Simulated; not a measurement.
Computed results, one entry a study.

```xyz
8
Lattice="4.335 0.000 0.000 -2.167 3.754 0.000 0.000 0.000 14.154" Properties=species:S:1:pos:R:3 pbc="T T T" subject="(CdS)1(CdSe)3 [0001] superlattice, started as wurtzite: from the cell to its phonons" method="DFT PBE, scalar-relativistic, plane waves, PAW" program="unnamed code" settings_of_one_run="cutoff 420 eV, 9×9×2 k-mesh, fixed occupations" cost="5 runs, 74 min in all on 4 threads of Arm Neoverse V2, shared host (the runs of this entry)" notes="The structure was built from a prototype and need not be the compound’s stable phase. The starting cell was built on a prototype and not taken from a measurement, so the phase need not exist. These are harmonic frequencies at zero temperature: anharmonic shifts, linewidths and thermal expansion are left out." space_group_after_relaxation_within_0p01_a="P3m1" volume_per_atom="28.8 Å³" gap_on_the_k_mesh="0.592 eV" highest_optical_mode_at_the_zone_centre_no_lo_to_term="258 cm⁻¹" lowest_optical_zone_centre_mode="28.6 cm⁻¹" imaginary_modes_at_gamma_the_only_wavevector_solved="none"
Cd    0.000    2.503    0.106
Cd    2.167    1.251    3.428
Cd    0.000    2.503    7.040
Cd    2.167    1.251   10.649
S     0.000    2.503    2.678
Se    2.167    1.251    6.117
Se    0.000    2.503    9.725
Se    2.167    1.251   13.334
```

[Logs are printed without paths, hosts, clocks, repeated set-up lines and the standing remarks that a program may print on its own settings, such as how far it seeks lower states.]

[Hosts, paths, dates, database ids (printed as entryN), source tags and the programs' standing remarks are cut or masked in the printed files.]
